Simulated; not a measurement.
# Al2SeTe bilayer, AB: dipole of the cell against applied field, fitted and tested on a withheld row

System: Al2SeTe bilayer, AB, 2 Te, 4 Al and 2 Se in the cell. Cell as run: a = 3.901, b = 3.901, c = 31.340 Å, angles 90.0, 90.0, 120.0°, 8 atoms. From the study “Al2SeTe bilayer (AB) in a perpendicular field”.

Method: plane-wave DFT, PBE-D3(BJ), built-in PAW; response to a field along the normal, atoms held. The program's warnings: xc potential rough in thin density. Semilocal functionals give gaps that are too small, and excitons are not included. Spin-orbit coupling is left out, which matters for the bands of elements this heavy.

The table, with one value held back:

```csv
applied field (V/Å),dipole of the cell (e·Å)
-0.25,-0.2783
-0.03,-0.0518
0,-0.0209
0.03,0.0100
0.15,0.1336
0.25,?
```

Q: Fit the rows given and predict the dipole of the cell at applied field = 0.25 V/Å.

**Law.** In a weak field the induced dipole is proportional to the field, so the points should lie on a straight line whose intercept is the permanent dipole. In symbols, p = c0 + c1 F, with dipole of the cell in e·Å.

**Fit.** Least squares on 5 rows: the means are -0.02 for F and -0.04148 for the value; the sums about the means are Sxx = 0.0848 and Sxy = 0.087321. So c1 = Sxy/Sxx = 1.02973 and c0 = -0.04148 − c1 × (-0.02) = -0.020885.

```
applied field (V/Å)  computed       fit  computed − fit
              -0.25   -0.2783  -0.27832         0.00002
              -0.03   -0.0518  -0.05178        -0.00002
                  0   -0.0209  -0.02089        -0.00001
               0.03    0.0100   0.01001        -0.00001
               0.15    0.1336   0.13357         0.00003
```

The slope, 1.03 e Å²/V, is the response of the cell; times 14.40 eV Å it is a polarisability volume α of 14.8 Å³. Over the cell's area of 13.18 Å², 4πα/A = 14.1 Å, which in a slab model is d (1 − 1/ε).

**Prediction.** At applied field = 0.25 V/Å the law predicts 0.23655 e·Å. The computed value is 0.2368 e·Å, 0.00025 above the prediction (0.1 % of it). The row lies beyond the fitted rows, so this is an extrapolation. The miss is 13 times the rms residual of the fit, 0.00002.

Wall times in the study that this comes from, which may hold more runs than are used here (PBE-D3(BJ), Al2TeSe, 8 atoms, k-mesh 12×12×1, cutoff 420 eV), all on 4 threads of Intel Xeon Platinum 8375C at 2.90GHz (Ice Lake), shared host:

| run | runs | wall time |
| --- | --- | --- |
| SCF, bands and DOS | 2 | 38 to 39 s each |
| SCF and bands | 4 | 16 s each |

[Logs are printed without paths, hosts, clocks, repeated set-up lines and the standing remarks that a program may print on its own settings, such as how far it seeks lower states.]

[Hosts, paths, dates, database ids (printed as entryN), source tags and the programs' standing remarks are cut or masked in the printed files.]

[Maps of the electrostatic potential energy from the program leave out the sawtooth potential of an applied field or a dipole correction, so their vacuum need not be flat; planar profiles and work functions include it.]
